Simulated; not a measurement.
Entries from a set of simulations; values are calculated unless marked as measured.

### 1T-MgBr2 monolayer in a perpendicular field

The cell holds 3 atoms: 2 Br and 1 Mg. Its edges and angles: a = 3.773 Å, b = 3.773 Å, c = 21.029 Å, α = 90.0°, β = 90.0°, γ = 120.0°. Vacuum lies along c.

```xyz
3
Lattice="3.7733 0.0000 0.0000 -1.8867 3.2678 0.0000 0.0000 0.0000 21.0285" Properties=species:S:1:pos:R:3
Br    1.8867    1.0893    9.0000
Mg    0.0000    0.0000   10.5143
Br    0.0000    2.1785   12.0285
```

```
method                                        : plane-wave DFT, PBEsol-D3(BJ), built-in PAW (and 3 further levels or steps)
program                                       : unnamed code
settings of one run                           : cutoff 420 eV, 12×12×1 k-mesh, smearing width 0.02585 eV, 1 layers, stack 1T-MgBr2 monolayer
cost                                          : 13 runs, 6.6 min in all on 4 threads of Arm Neoverse N1, shared host (the runs of this entry)
notes                                         : The program’s warnings: xc potential rough in thin density. Semilocal functionals give gaps that are too small, and excitons are not included. The field series itself is without spin-orbit coupling.
gap without field                             : 4.87 eV
ionisation energy, upper face                 : 7.27 eV
electron affinity, upper face                 : 2.41 eV
equivalent conductor thickness, atoms held    : 4.42 Å
equivalent conductor thickness, atoms relaxed : 4.77 Å
```

The induced dipole equals that of a perfect conductor 4.42 Å thick, while the outer atoms lie 3.03 Å apart; an out-of-plane ε follows only once a thickness t is chosen, by 1 − 1/ε = 4.42 Å / t. The gap goes from 4.87 eV to 4.79 eV at 0.35 V/Å. In a field the lowest empty level of a wide-gap layer can be a state in the vacuum, whose place depends on the cell.

[Logs are printed without paths, hosts, clocks, repeated set-up lines and the standing remarks that a program may print on its own settings, such as how far it seeks lower states.]

[Hosts, paths, dates, database ids (printed as entryN), source tags and the programs' standing remarks are cut or masked in the printed files.]

[Maps of the electrostatic potential energy from the program leave out the sawtooth potential of an applied field or a dipole correction, so their vacuum need not be flat; planar profiles and work functions include it.]
